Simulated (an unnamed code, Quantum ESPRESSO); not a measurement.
Entries from a set of simulations; values are calculated unless marked as measured.

```xyz
4
Lattice="3.263 0.000 0.000 0.000 3.263 0.000 0.000 0.000 4.615" Properties=species:S:1:pos:R:3 pbc="T T T" subject="Evanescent states of GaN, zinc blende type, lattice constant set to 4.615 Å" method="plane-wave DFT, LDA, GBRV ultrasoft pseudopotentials (and 2 further levels or steps)" program="Quantum ESPRESSO 7.5 and the unnamed code" settings_of_one_run="cutoff 40 Ry, fixed occupations, nbnd 28, SCF threshold 1.00e-9 Ry, gbrv-lda-1.5 potentials, 8×8×6 k-mesh, mpi ranks 2, pools 2, omp threads 1" notes="A semilocal gap is too small, often by a third to a half and by more in narrow-gap crystals, so real barriers decay faster. Spin-orbit coupling is left out; depending on the atoms that carry the levels of interest, it can split and shift them by some tens of meV." gap_on_the_scf_mesh="1.28 eV" smallest_kappa_at_mid_gap_among_the_four_k_points_at_the_zone_centre="0.102 Å⁻¹" peak_of_the_smallest_kappa_in_the_stop_band_at_the_zone_centre="0.102 Å⁻¹" peak_of_the_smallest_kappa_in_the_stop_band_at_1_over_2_0="0.349 Å⁻¹" peak_of_the_smallest_kappa_in_the_stop_band_at_1_over_4_0="0.350 Å⁻¹" energy_of_the_peak_at_the_zone_centre_over_the_highest_filled_level="0.68 eV" peak_at_the_zone_centre_by_dft="0.101 Å⁻¹"
Ga    0.000    0.000    0.000
N     1.632    0.000    1.154
Ga    1.632    1.632    2.308
N     0.000    1.632    3.461
```

Measured cost of this study's runs, whether or not they are used above (LDA, GaN, 4 atoms), on shared hosts:

| program | run | k-mesh | cutoff | hardware | runs | wall time |
| --- | --- | --- | --- | --- | --- | --- |
| unnamed code | SCF and transmission | 8×8×6 | 420 eV | 2 threads of AMD EPYC 7B13 (Zen 3) | 1 | 14 s |

Each time is that of one step. Some steps read the files of earlier runs, which need not all be listed here.

[Logs are printed without paths, hosts, clocks, repeated set-up lines and the standing remarks that a program may print on its own settings, such as how far it seeks lower states.]

[Hosts, paths, dates, database ids (printed as entryN), source tags and the programs' standing remarks are cut or masked in the printed files.]

[Maps of the electrostatic potential energy from the unnamed code leave out the sawtooth potential of an applied field or a dipole correction, so their vacuum need not be flat; planar profiles and work functions include it.]
